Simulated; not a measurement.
## CsZnH3 (model cell, started as cubic perovskite with Zn in the octahedra), mode at Γ of 519.7i cm⁻¹, pattern of space group no. 100: energy from the parent against largest atomic shift, fitted and tested on a withheld row

System: CsZnH3 (model cell, started as cubic perovskite with Zn in the octahedra), mode at Γ of 519.7i cm⁻¹, pattern of space group no. 100, 2 Cs, 2 Zn and 6 H in the cell. Cell as run: a = 6.176, b = 6.176, c = 4.137 Å, angles 90.0, 90.0, 90.0°, 10 atoms. From the study “CsZnH3 in P4/mbm, a phase reached by a soft mode: a soft mode frozen in”.

Method: DFT r2SCAN, scalar-relativistic, plane waves, PAW; PAW set soft_1. Settings shared by all rows: cutoff 500 eV. Each path keeps the symmetry of its pattern, so a lower phase may lie along a pattern not tried. Spin-orbit coupling is left out, which can matter for the heavy elements here. The starting cell was built on a prototype and not taken from a measurement, so the phase need not exist.

The table, with one value held back:

| largest atomic shift (Å) | energy from the parent (meV/atom) |
| --- | --- |
| 0 | 0.00 |
| 0.04 | ? |
| 0.08 | -1.08 |
| 0.14 | -3.12 |
| 0.22 | -6.66 |
| 0.32 | -9.87 |
| 0.45 | -3.39 |
| 0.6 | 44.04 |

Q: Choose a law, fit it, and give the withheld energy from the parent (largest atomic shift = 0.04 Å).

**Law.** Measured from the parent, where it is zero, the energy is expanded in even powers of the amplitude, as for a mode whose two signs are alike. In symbols, E = c2 u² + c4 u⁴ + c6 u⁶, with energy from the parent in meV/atom.

**Fit.** Least squares on 6 rows gives c2 = -171.821, c4 = 700.498 and c6 = 323.859.

| largest atomic shift (Å) | computed | fit | computed − fit |
| --- | --- | --- | --- |
| 0.08 | -1.08 | -1.071 | -0.009 |
| 0.14 | -3.12 | -3.096 | -0.024 |
| 0.22 | -6.66 | -6.638 | -0.022 |
| 0.32 | -9.87 | -9.901 | 0.031 |
| 0.45 | -3.39 | -3.380 | -0.010 |
| 0.6 | 44.04 | 44.039 | 0.001 |

The quadratic term is negative, so the parent is unstable along this mode; the fit's minimum lies at u = 0.337 Å, 10 meV/atom down.

**Prediction.** At largest atomic shift = 0.04 Å the law predicts -0.273 meV/atom. The computed value is -0.28 meV/atom, within one unit of its last digit of the prediction. The row lies between zero, where the law vanishes, and the first fitted row, so this is an interpolation. The miss is of the size of the rounding of the printed values.

Wall times in the study that this comes from, which may hold more runs than are used here (r2SCAN, CsZnH3, cutoff 500 eV), all on 4 threads of Arm Neoverse V1, shared host:

| run | atoms | charge | k-mesh | q-mesh | runs | wall time |
| --- | --- | --- | --- | --- | --- | --- |
| SCF | 5 | 0 | 4×4×4 | – | 1 | 1.8 s |
| cell relaxation | 5 | 0 | 10×10×10 to 12×12×12 | – | 2 | 9.3 to 11 s each |
| DFPT phonons | 5 | 0 | 12×12×12 | various | 2 | 4.1 to 17 min each |
| SCF | 10 | -1 to 0 | 4×4×6 to 10×10×10 | – | 42 | 6.6 to 39 s each |
| cell relaxation | 10 | 0 | 4×4×6 to 10×10×10 | – | 8 | 14 s to 6.7 min each |
| DFPT phonons | 10 | 0 | 4×4×6 to 6×6×6 | – | 4 | 7.1 to 19 min each |

[Hosts, paths, dates, database ids (printed as entryN), source tags and the programs' standing remarks are cut or masked in the printed files.]
